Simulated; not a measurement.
**Residual resistivity of an alloy: Nb(100) with 4 layers of random Nb-W, 2x2**

Wanted: resistance against the alloy's length, first Nb(100) with 4 layers of random Nb-W, 2x2.

Program: an electronic-structure code. Level of theory: plane-wave DFT, PBE, PAW files; ballistic transport by layer matching (Landauer), zero bias; PAW set soft_1. Results are calculated unless marked as measured.

## (1) Starting point

The cell holds 56 atoms: 44 Nb and 12 W. Its edges and angles: a = 6.613 Å, b = 6.613 Å, c = 23.144 Å, α = 90.0°, β = 90.0°, γ = 90.0°. It derives from Nb. Regions: lead, 40 atoms (40 Nb); scattering region, 16 atoms (12 W and 4 Nb). The structure is stacked along c, and the current runs across the ab planes.

## (2) With 4 alloy layers

In 4 layers a share of 0.75 of the sites is given to W at random. The layers about the cell's end stay perfect and serve as the lead. Energies from -0.05 to 0.05 eV in steps of 0.05 eV are too few for the program's thermal sum, so it prints no conductance; for a metal the transmission near the Fermi level serves, at a fraction of the cost.

Input file input.yaml:

```yaml
crystal:
  lattice:
    - [6.6126, 0.0, 0.0]
    - [0.0, 6.6126, 0.0]
    - [0.0, 0.0, 23.1441]
  atoms:
    - { symbol: Nb, position: [0.0, 0.0, 0.0357142857] }
    - { symbol: Nb, position: [0.0, 0.5, 0.0357142857] }
    - { symbol: Nb, position: [0.5, 0.0, 0.0357142857] }
    - { symbol: Nb, position: [0.5, 0.5, 0.0357142857] }
    - { symbol: Nb, position: [0.25, 0.25, 0.1071428571] }
    - { symbol: Nb, position: [0.25, 0.75, 0.1071428571] }
    - { symbol: Nb, position: [0.75, 0.25, 0.1071428571] }
    - { symbol: Nb, position: [0.75, 0.75, 0.1071428571] }
    - { symbol: Nb, position: [0.0, 0.0, 0.1785714286] }
    - { symbol: Nb, position: [0.0, 0.5, 0.1785714286] }
    - { symbol: Nb, position: [0.5, 0.0, 0.1785714286] }
    - { symbol: Nb, position: [0.5, 0.5, 0.1785714286] }
    - { symbol: Nb, position: [0.25, 0.25, 0.25] }
    - { symbol: Nb, position: [0.25, 0.75, 0.25] }
    - { symbol: Nb, position: [0.75, 0.25, 0.25] }
    - { symbol: Nb, position: [0.75, 0.75, 0.25] }
    - { symbol: Nb, position: [0.0, 0.0, 0.3214285714] }
    - { symbol: Nb, position: [0.0, 0.5, 0.3214285714] }
    - { symbol: Nb, position: [0.5, 0.0, 0.3214285714] }
    - { symbol: Nb, position: [0.5, 0.5, 0.3214285714] }
    - { symbol: W, position: [0.25, 0.25, 0.3928571429] }
    - { symbol: Nb, position: [0.25, 0.75, 0.3928571429] }
    - { symbol: W, position: [0.75, 0.25, 0.3928571429] }
    - { symbol: W, position: [0.75, 0.75, 0.3928571429] }
    - { symbol: W, position: [0.0, 0.0, 0.4642857143] }
    - { symbol: Nb, position: [0.0, 0.5, 0.4642857143] }
    - { symbol: W, position: [0.5, 0.0, 0.4642857143] }
    - { symbol: W, position: [0.5, 0.5, 0.4642857143] }
    - { symbol: W, position: [0.25, 0.25, 0.5357142857] }
    - { symbol: W, position: [0.25, 0.75, 0.5357142857] }
    - { symbol: Nb, position: [0.75, 0.25, 0.5357142857] }
    - { symbol: W, position: [0.75, 0.75, 0.5357142857] }
    - { symbol: W, position: [0.0, 0.0, 0.6071428571] }
    - { symbol: W, position: [0.0, 0.5, 0.6071428571] }
    - { symbol: Nb, position: [0.5, 0.0, 0.6071428571] }
    - { symbol: W, position: [0.5, 0.5, 0.6071428571] }
    - { symbol: Nb, position: [0.25, 0.25, 0.6785714286] }
    - { symbol: Nb, position: [0.25, 0.75, 0.6785714286] }
    - { symbol: Nb, position: [0.75, 0.25, 0.6785714286] }
    - { symbol: Nb, position: [0.75, 0.75, 0.6785714286] }
    - { symbol: Nb, position: [0.0, 0.0, 0.75] }
    - { symbol: Nb, position: [0.0, 0.5, 0.75] }
    - { symbol: Nb, position: [0.5, 0.0, 0.75] }
    - { symbol: Nb, position: [0.5, 0.5, 0.75] }
    - { symbol: Nb, position: [0.25, 0.25, 0.8214285714] }
    - { symbol: Nb, position: [0.25, 0.75, 0.8214285714] }
    - { symbol: Nb, position: [0.75, 0.25, 0.8214285714] }
    - { symbol: Nb, position: [0.75, 0.75, 0.8214285714] }
    - { symbol: Nb, position: [0.0, 0.0, 0.8928571429] }
    - { symbol: Nb, position: [0.0, 0.5, 0.8928571429] }
    - { symbol: Nb, position: [0.5, 0.0, 0.8928571429] }
    - { symbol: Nb, position: [0.5, 0.5, 0.8928571429] }
    - { symbol: Nb, position: [0.25, 0.25, 0.9642857143] }
    - { symbol: Nb, position: [0.25, 0.75, 0.9642857143] }
    - { symbol: Nb, position: [0.75, 0.25, 0.9642857143] }
    - { symbol: Nb, position: [0.75, 0.75, 0.9642857143] }
kpoints:
  mp_grid: { grid: [4, 4, 1] }
hamiltonian:
  xc: pbe
  pseudopotentials: { kind: paw, paw: { folder: soft_1 } }
scf:
  occupations: { method: fermi_dirac, width: 0.1 }
output:
  transmission: { leads: [[0, 4]], kmesh: [8, 8], e_range: [-0.05, 0.05], de: 0.05 }
  write_potential: true
  write_density: true
  volumetric_format: npy
```

Command:

```console
dft run input.yaml --threads 4 --pin off --max-ram 15360MiB --backend cpu --events-out ev --progress --plain --runs-dir out
```

Numbers of over 12 decimals in the logs are rounded to 6 here.

Log:

```text
Engine: dft, aarch64-unknown-linux-gnu
Pseudopotentials: kind: paw
Pseudopotential: Nb, paw, valence charge 13, recommended cutoff 420 eV (normal), soft_1/Nb.paw
Pseudopotential: W, paw, valence charge 14, recommended cutoff 420 eV (normal), soft_1/W.paw
Functional definition: PBE
  parameter kappa = 0.804
  parameter beta = 0.066725
  exchange = pbe_x(kappa = kappa, mu = beta*pi^2/3)
  correlation = pbe_c(beta = beta)
Crystal: 56 atoms, lattice volume = 1012.010 Å³
Basis set: ecut = 420 eV, 19757 PW (Γ)
Bands: 444, of which v1, the nominal top of the filled ones, is band 370 counted from 1 (369 counted from 0)
Symmetry: 4 space group operations
Space group: C2/m (ITA 12), of the structure as read, at distance tolerance 1.0e-4 Å
k-points: 7 of 16
Non-local potential: Nb, projectors of the file, l = 0: 3, l = 1: 2, l = 2: 2, l = 3: 1
Non-local potential: W, projectors of the file, l = 0: 3, l = 1: 2, l = 2: 2, l = 3: 1
PAW form: soft (Blöchl's): semilocal exchange-correlation on the pseudo side does not see the compensation charge
PAW one-centre angular grid: Nb, 590 points (default); XC on 64 Gauss nodes
PAW one-centre angular grid: W, 590 points (default); XC on 64 Gauss nodes
Initial density: superposition of atomic densities (chi_scale 0.1, normalization cell, long waves of neutral atoms (reshape's long-wave potential 16.48 eV rms, cloud 3.26 Å wide))
Initial wavefunctions: pseudopotential atomic-orbital guess
Functional: x = pbe(κ = 0.804, μ = 0.219515), c = pbe(β = 0.066725)
SCF iter   1: F=—  HF=-325049.006712 eV  |F-HF|=—  |Δ(HF+E_count)|=         —  Δρ=1.36e-1  dr2=6.99e3  ethr=3.10e-3  ⟨swp⟩=6.6  Hψ=13118  notcnv=0
preconditioner: auto → Kerker (q_TF=auto, 2.590 Å⁻¹)  [metal: Δε(μ)=0.005 eV  Ē_g=4.147 eV  σ=0.100 eV  W_gap=0.01  n_scr=294 (ndim 8)  ℏωp=19.9 eV  f_vac=0.000  D(μ)=43.97/eV (n_scr^D=356)]
SCF iter   2: F=—  HF=-324958.622099 eV  |F-HF|=—  |Δ(HF+E_count)|=    9.04e1  Δρ=6.75e-2  dr2=1.40e3  ethr=3.10e-3  ⟨swp⟩=4.1  Hψ=6842  notcnv=0
SCF iter   3: F=—  HF=-324934.348021 eV  |F-HF|=—  |Δ(HF+E_count)|=    2.43e1  Δρ=1.72e-2  dr2=5.57e0  ethr=3.10e-3  ⟨swp⟩=13.0  Hψ=17357  notcnv=0  defer=28
SCF iter   4: F=—  HF=-324933.809184 eV  |F-HF|=—  |Δ(HF+E_count)|=   5.39e-1  Δρ=4.00e-3  dr2=6.44e-1  ethr=7.52e-4  ⟨swp⟩=9.4  Hψ=8147  notcnv=0  defer=23
SCF iter   5: F=—  HF=-324933.779318 eV  |F-HF|=—  |Δ(HF+E_count)|=   2.99e-2  Δρ=9.45e-4  dr2=7.96e-2  ethr=8.70e-5  ⟨swp⟩=2.7  Hψ=3897  notcnv=0  defer=19
SCF iter   6: F=—  HF=-324933.778542 eV  |F-HF|=—  |Δ(HF+E_count)|=   7.76e-4  Δρ=1.88e-4  dr2=2.35e-3  ethr=1.08e-5  ⟨swp⟩=3.3  Hψ=4758  notcnv=0  defer=17
SCF iter   7: F=—  HF=-324933.778605 eV  |F-HF|=—  |Δ(HF+E_count)|=   6.30e-5  Δρ=5.58e-5  dr2=7.13e-5  ethr=3.18e-7  ⟨swp⟩=1.7  Hψ=3130  notcnv=0  defer=15
SCF iter   8: F=—  HF=-324933.778025 eV  |F-HF|=—  |Δ(HF+E_count)|=   5.80e-4  Δρ=1.07e-5  dr2=2.67e-6  ethr=9.64e-9  ⟨swp⟩=2.0  Hψ=4243  notcnv=0  defer=15
SCF iter   9: F=—  HF=-324933.778024 eV  |F-HF|=—  |Δ(HF+E_count)|=   3.58e-7  Δρ=2.48e-6  dr2=1.71e-7  ethr=3.60e-10  ⟨swp⟩=2.0  Hψ=4155  notcnv=0  defer=15
SCF iter  10: F=-324933.778024 eV  HF=-324933.778024 eV  |F-HF|=2.95e-8  |Δ(HF+E_count)|=   2.52e-8  Δρ=4.29e-7  dr2=3.06e-8  ethr=1.35e-11  ⟨swp⟩=16.9  Hψ=12739  notcnv=0
SCF 1 converged in 10 iterations: F = -324933.778024 eV  dr2 = 3.06e-8
  greatest PAW one-centre occupation: 0.999 electrons in one spin orbital (limit 2), on the W atom at site 31 (counted from 0), in its partial waves of l = 0
transmission: 90 of 882 steps passed
transmission: 180 of 882 steps passed
[...]
transmission: 882 of 882 steps passed
SCF converged after 10 iterations
Free energy (F): -324933.778024 eV
Harris-Foulkes:  -324933.778024 eV  (|F-HF|=2.95e-8)
Internal energy: -324931.728615 eV  (E = F + TS)
E sigma→0 (E₀):  -324932.753320 eV
Entropy (-TS):   -2.049409 eV (-36.597 meV/atom)
Fermi energy:    17.955631 eV
--- Per-component energies (eV) ---
  E_band       = -4528.201011
  E_kinetic    = 21419.747279
  E_local      = -36761.279713  (includes V_loc(G=0)·N_el)
  E_nonlocal   = 3864.832537
  E_hartree    = 12824.856042
  E_xc         = -10484.482998
  E_vxc        = -11578.650852  (∫ρ·V_xc dr)
  E_paw        = -238543.653818  (= ΣΔE_a)
  E_vpaw       = -7122.572368  (= ΣTr[D̂ρ^β])
  E_aug_tail   = 0.003506  (compensation charges beyond the density's cutoff)
  E_ewald      = -77251.751450
  E_smearing   = -2.049409  (= −TS)
  E_closure    = -0.000000  (closes the sum)
  Σ components = -324933.778024   (vs F -324933.778024, Δ=0.00e0)
--- Band table (eV; the first three rows and the last of 7) ---
  k-point 0: bands = [... 366 lower, 18.3575, 18.4007, 18.4332, 18.4363, 18.4660, 18.4691, 18.6365, 18.6416, ... 70 higher]
  k-point 1: bands = [... 366 lower, 18.2396, 18.2463, 18.2593, 18.2843, 18.3070, 18.3203, 18.3735, 18.3764, ... 70 higher]
  k-point 2: bands = [... 366 lower, 17.8959, 17.8964, 17.9263, 17.9266, 18.0350, 18.0416, 18.0459, 18.0492, ... 70 higher]
  k-point 6: bands = [... 366 lower, 17.2177, 17.2200, 17.3340, 17.3653, 17.3807, 17.3854, 17.4154, 17.4270, ... 70 higher]
--- Transmission ---
  basis      : 385 plane waves across, 42 finite elements along
  points     : 21, standing for a mesh of 8 x 8
  energies   : 3 from -0.050000 to 0.050000 eV about the Fermi level, 0.050000 eV apart; the leads are filled to 0.000000 eV, and channels, transmission and decay are at 0.000000 eV
  crystal 0  : Nb4, at the sites [0, 4], period 1.6531 Å, over 16.53 Å; its Hamiltonian steps by up to 4.0 meV
    offset         : up to 0.0000 Å between an atom of the period and one for which it stands
    channels       : 1.085938e1 a spin
    conductance    : none, the energies end too early or step too widely for 300 K: set another output.transmission.e_range or a lower de, or, where they end at an eighth of basis.ecutwfc, a higher one
  junction   : crystal 0 to crystal 0, 0.70 to 22.19 Å
    transmission   : 5.561014e0 a spin
    conductance    : none, the energies end too early or step too widely for 300 K: set another output.transmission.e_range or a lower de, or, where they end at an eighth of basis.ecutwfc, a higher one
```

Wall time 9.4 min (4 threads of Arm Neoverse V2, shared host); peak memory 8.5 GiB; 31 min of CPU time.

This step gave:

```yaml
free_energy: -324933.7780 eV
energy_at_zero_smearing: -324932.7533 eV
fermi_energy: 17.96 eV
cell_area: 43.73 Å²
transmission_per_spin_nearest_the_fermi_level: 5.561
open_channels_per_spin_nearest_the_fermi_level: 10.86
step_of_the_lead_s_potential: 4 meV
```

Per spin. The transmission, zone mean by energy, zero at the Fermi level:

```
energy (eV)  transmission, zone mean
    -0.0500                     5.75
     0.0000                     5.56
     0.0500                     5.40
```

Per spin. The open channels, zone mean, lead by energy, zero at the Fermi level:

```
energy (eV)  open channels, zone mean, lead
    -0.0500                            11.7
     0.0000                            10.9
     0.0500                            10.4
```

Transmission over k1 and k2. At 0.0000 eV from the Fermi level.

Values, 8 rows by 8 columns:
```
 3.2  3.1  3.8  4.9  6.0  4.9  3.8  3.1
 2.4  3.8  5.8  7.6  8.6  7.6  5.7  3.8
 4.1  4.9  7.6  8.1  9.0  8.2  7.6  4.9
 5.4  6.0  8.6  9.0 10.2  9.0  8.6  6.0
 4.1  4.9  7.6  8.2  9.0  8.1  7.6  4.9
 2.4  3.8  5.7  7.6  8.6  7.6  5.8  3.8
 3.2  3.1  3.8  4.9  6.0  4.9  3.8  3.1
 3.7  3.2  2.4  4.1  5.4  4.1  2.4  3.2
```
Columns: k1 (b1) from -0.5 to 0.375; rows upwards: k2 (b2) from -0.5 to 0.375.

Open channels over k1 and k2. At 0.0000 eV from the Fermi level.

Ten even steps from '_' (4.0) to '@' (14.0):
```
__++++@@@@@@++++
**++**%%@@%%**++
**@@%%######%%@@
@@@@@@######@@@@
**@@%%######%%@@
**++**%%@@%%**++
__++++@@@@@@++++
____****@@****__
```
Columns: k1 (b1) from -0.5 to 0.375; rows upwards: k2 (b2) from -0.5 to 0.375.

Over the solved energies the transmission per spin lies between 5.40 and 5.75, out of 11.0 channels of the lead on average (up to 11.7).

## (3) With 8 alloy layers

In 8 layers a share of 0.75 of the sites is given to W at random. A fresh draw is used; the growth of the resistance with length is what counts.

System of this step: Nb(100) with 8 layers of random Nb-W, 2x2. The cell holds 72 atoms: 48 Nb and 24 W. Its edges and angles: a = 6.613 Å, b = 6.613 Å, c = 29.757 Å, α = 90.0°, β = 90.0°, γ = 90.0°. It derives from Nb. Regions: lead, 40 atoms (40 Nb); scattering region, 32 atoms (8 Nb and 24 W). The structure is stacked along c, and the current runs across the ab planes.

Input file input.yaml:

```yaml
crystal:
  lattice:
    - [6.6126, 0.0, 0.0]
    - [0.0, 6.6126, 0.0]
    - [0.0, 0.0, 29.7567]
  atoms:
    - { symbol: Nb, position: [0.0, 0.0, 0.0277777778] }
    - { symbol: Nb, position: [0.0, 0.5, 0.0277777778] }
    - { symbol: Nb, position: [0.5, 0.0, 0.0277777778] }
    - { symbol: Nb, position: [0.5, 0.5, 0.0277777778] }
    - { symbol: Nb, position: [0.25, 0.25, 0.0833333333] }
    - { symbol: Nb, position: [0.25, 0.75, 0.0833333333] }
    - { symbol: Nb, position: [0.75, 0.25, 0.0833333333] }
    - { symbol: Nb, position: [0.75, 0.75, 0.0833333333] }
    - { symbol: Nb, position: [0.0, 0.0, 0.1388888889] }
    - { symbol: Nb, position: [0.0, 0.5, 0.1388888889] }
    - { symbol: Nb, position: [0.5, 0.0, 0.1388888889] }
    - { symbol: Nb, position: [0.5, 0.5, 0.1388888889] }
    - { symbol: Nb, position: [0.25, 0.25, 0.1944444444] }
    - { symbol: Nb, position: [0.25, 0.75, 0.1944444444] }
    - { symbol: Nb, position: [0.75, 0.25, 0.1944444444] }
    - { symbol: Nb, position: [0.75, 0.75, 0.1944444444] }
    - { symbol: Nb, position: [0.0, 0.0, 0.25] }
    - { symbol: Nb, position: [0.0, 0.5, 0.25] }
    - { symbol: Nb, position: [0.5, 0.0, 0.25] }
    - { symbol: Nb, position: [0.5, 0.5, 0.25] }
    - { symbol: Nb, position: [0.25, 0.25, 0.3055555556] }
    - { symbol: W, position: [0.25, 0.75, 0.3055555556] }
    - { symbol: W, position: [0.75, 0.25, 0.3055555556] }
    - { symbol: W, position: [0.75, 0.75, 0.3055555556] }
    - { symbol: W, position: [0.0, 0.0, 0.3611111111] }
    - { symbol: W, position: [0.0, 0.5, 0.3611111111] }
    - { symbol: W, position: [0.5, 0.0, 0.3611111111] }
    - { symbol: Nb, position: [0.5, 0.5, 0.3611111111] }
    - { symbol: W, position: [0.25, 0.25, 0.4166666667] }
    - { symbol: W, position: [0.25, 0.75, 0.4166666667] }
    - { symbol: W, position: [0.75, 0.25, 0.4166666667] }
    - { symbol: Nb, position: [0.75, 0.75, 0.4166666667] }
    - { symbol: W, position: [0.0, 0.0, 0.4722222222] }
    - { symbol: W, position: [0.0, 0.5, 0.4722222222] }
    - { symbol: Nb, position: [0.5, 0.0, 0.4722222222] }
    - { symbol: W, position: [0.5, 0.5, 0.4722222222] }
    - { symbol: W, position: [0.25, 0.25, 0.5277777778] }
    - { symbol: W, position: [0.25, 0.75, 0.5277777778] }
    - { symbol: W, position: [0.75, 0.25, 0.5277777778] }
    - { symbol: W, position: [0.75, 0.75, 0.5277777778] }
    - { symbol: Nb, position: [0.0, 0.0, 0.5833333333] }
    - { symbol: W, position: [0.0, 0.5, 0.5833333333] }
    - { symbol: Nb, position: [0.5, 0.0, 0.5833333333] }
    - { symbol: W, position: [0.5, 0.5, 0.5833333333] }
    - { symbol: W, position: [0.25, 0.25, 0.6388888889] }
    - { symbol: W, position: [0.25, 0.75, 0.6388888889] }
    - { symbol: W, position: [0.75, 0.25, 0.6388888889] }
    - { symbol: W, position: [0.75, 0.75, 0.6388888889] }
    - { symbol: W, position: [0.0, 0.0, 0.6944444444] }
    - { symbol: W, position: [0.0, 0.5, 0.6944444444] }
    - { symbol: Nb, position: [0.5, 0.0, 0.6944444444] }
    - { symbol: Nb, position: [0.5, 0.5, 0.6944444444] }
    - { symbol: Nb, position: [0.25, 0.25, 0.75] }
    - { symbol: Nb, position: [0.25, 0.75, 0.75] }
    - { symbol: Nb, position: [0.75, 0.25, 0.75] }
    - { symbol: Nb, position: [0.75, 0.75, 0.75] }
    - { symbol: Nb, position: [0.0, 0.0, 0.8055555556] }
    - { symbol: Nb, position: [0.0, 0.5, 0.8055555556] }
    - { symbol: Nb, position: [0.5, 0.0, 0.8055555556] }
    - { symbol: Nb, position: [0.5, 0.5, 0.8055555556] }
    - { symbol: Nb, position: [0.25, 0.25, 0.8611111111] }
    - { symbol: Nb, position: [0.25, 0.75, 0.8611111111] }
    - { symbol: Nb, position: [0.75, 0.25, 0.8611111111] }
    - { symbol: Nb, position: [0.75, 0.75, 0.8611111111] }
    - { symbol: Nb, position: [0.0, 0.0, 0.9166666667] }
    - { symbol: Nb, position: [0.0, 0.5, 0.9166666667] }
    - { symbol: Nb, position: [0.5, 0.0, 0.9166666667] }
    - { symbol: Nb, position: [0.5, 0.5, 0.9166666667] }
    - { symbol: Nb, position: [0.25, 0.25, 0.9722222222] }
    - { symbol: Nb, position: [0.25, 0.75, 0.9722222222] }
    - { symbol: Nb, position: [0.75, 0.25, 0.9722222222] }
    - { symbol: Nb, position: [0.75, 0.75, 0.9722222222] }
kpoints:
  mp_grid: { grid: [4, 4, 1] }
hamiltonian:
  xc: pbe
  pseudopotentials: { kind: paw, paw: { folder: soft_1 } }
scf:
  occupations: { method: fermi_dirac, width: 0.1 }
output:
  transmission: { leads: [[0, 4]], kmesh: [8, 8], e_range: [-0.05, 0.05], de: 0.05 }
  write_potential: true
  write_density: true
  volumetric_format: npy
```

Log:

```text
[...]
Crystal: 72 atoms, lattice volume = 1301.156 Å³
Basis set: ecut = 420 eV, 25467 PW (Γ)
Bands: 576, of which v1, the nominal top of the filled ones, is band 480 counted from 1 (479 counted from 0)
Symmetry: 1 space group operations
[...]
k-points: 10 of 16 (time reversal used)
[...]
SCF iter   1: F=—  HF=-467880.196742 eV  |F-HF|=—  |Δ(HF+E_count)|=         —  Δρ=1.20e-1  dr2=8.34e3  ethr=3.10e-3  ⟨swp⟩=6.8  Hψ=23836  notcnv=0
[...]
SCF iter  10: F=-467773.106882 eV  HF=-467773.106882 eV  |F-HF|=1.23e-8  |Δ(HF+E_count)|=   8.38e-9  Δρ=4.40e-7  dr2=1.39e-8  ethr=1.04e-11  ⟨swp⟩=14.0  Hψ=22397  notcnv=0
SCF 1 converged in 10 iterations: F = -467773.106882 eV  dr2 = 1.39e-8
[...]
transmission: 186 of 1802 steps passed
transmission: 363 of 1802 steps passed
[...]
transmission: 1802 of 1802 steps passed
SCF converged after 10 iterations
Free energy (F): -467773.106882 eV
[...]
Internal energy: -467770.752770 eV  (E = F + TS)
E sigma→0 (E₀):  -467771.929826 eV
Entropy (-TS):   -2.354112 eV (-32.696 meV/atom)
Fermi energy:    18.113212 eV
[...]
--- Band table (eV; the first three rows and the last of 10) ---
  k-point 0: bands = [... 476 lower, 18.5001, 18.5045, 18.5101, 18.5146, 18.5224, 18.5682, 18.5757, 18.5810, ... 92 higher]
  k-point 1: bands = [... 476 lower, 18.2792, 18.2874, 18.3107, 18.3338, 18.3648, 18.3980, 18.4317, 18.4623, ... 92 higher]
  k-point 2: bands = [... 476 lower, 18.0239, 18.0255, 18.0521, 18.0535, 18.0986, 18.1013, 18.1352, 18.1453, ... 92 higher]
  k-point 9: bands = [... 476 lower, 17.4497, 17.4519, 17.4550, 17.4619, 17.6049, 17.6133, 17.6195, 17.6209, ... 92 higher]
--- Transmission ---
  basis      : 385 plane waves across, 53 finite elements along
  points     : 34, standing for a mesh of 8 x 8
[...]
channels       : 1.085938e1 a spin
[...]
junction   : crystal 0 to crystal 0, 0.70 to 28.80 Å
    transmission   : 3.949746e0 a spin
[...]
```

It took 23 min on 4 threads; peak memory 8.5 GiB; 81 min of CPU time.

This step gave:

```yaml
free_energy: -467773.1069 eV
energy_at_zero_smearing: -467771.9298 eV
fermi_energy: 18.11 eV
transmission_per_spin_nearest_the_fermi_level: 3.950
step_of_the_lead_s_potential: 4.4 meV
```

Per spin. The transmission, zone mean by energy, zero at the Fermi level:

| energy (eV) | transmission, zone mean |
| --- | --- |
| -0.0500 | 4.08 |
| 0.0000 | 3.95 |
| 0.0500 | 3.83 |

Over the solved energies the transmission per spin lies between 3.83 and 4.08, out of 11.0 channels of the lead on average (up to 11.7).

(Continued in part 2 of 2.)

[Logs are printed without paths, hosts, clocks, repeated set-up lines and the standing remarks that a program may print on its own settings, such as how far it seeks lower states.]

[Hosts, paths, dates, database ids (printed as entryN), source tags and the programs' standing remarks are cut or masked in the printed files.]
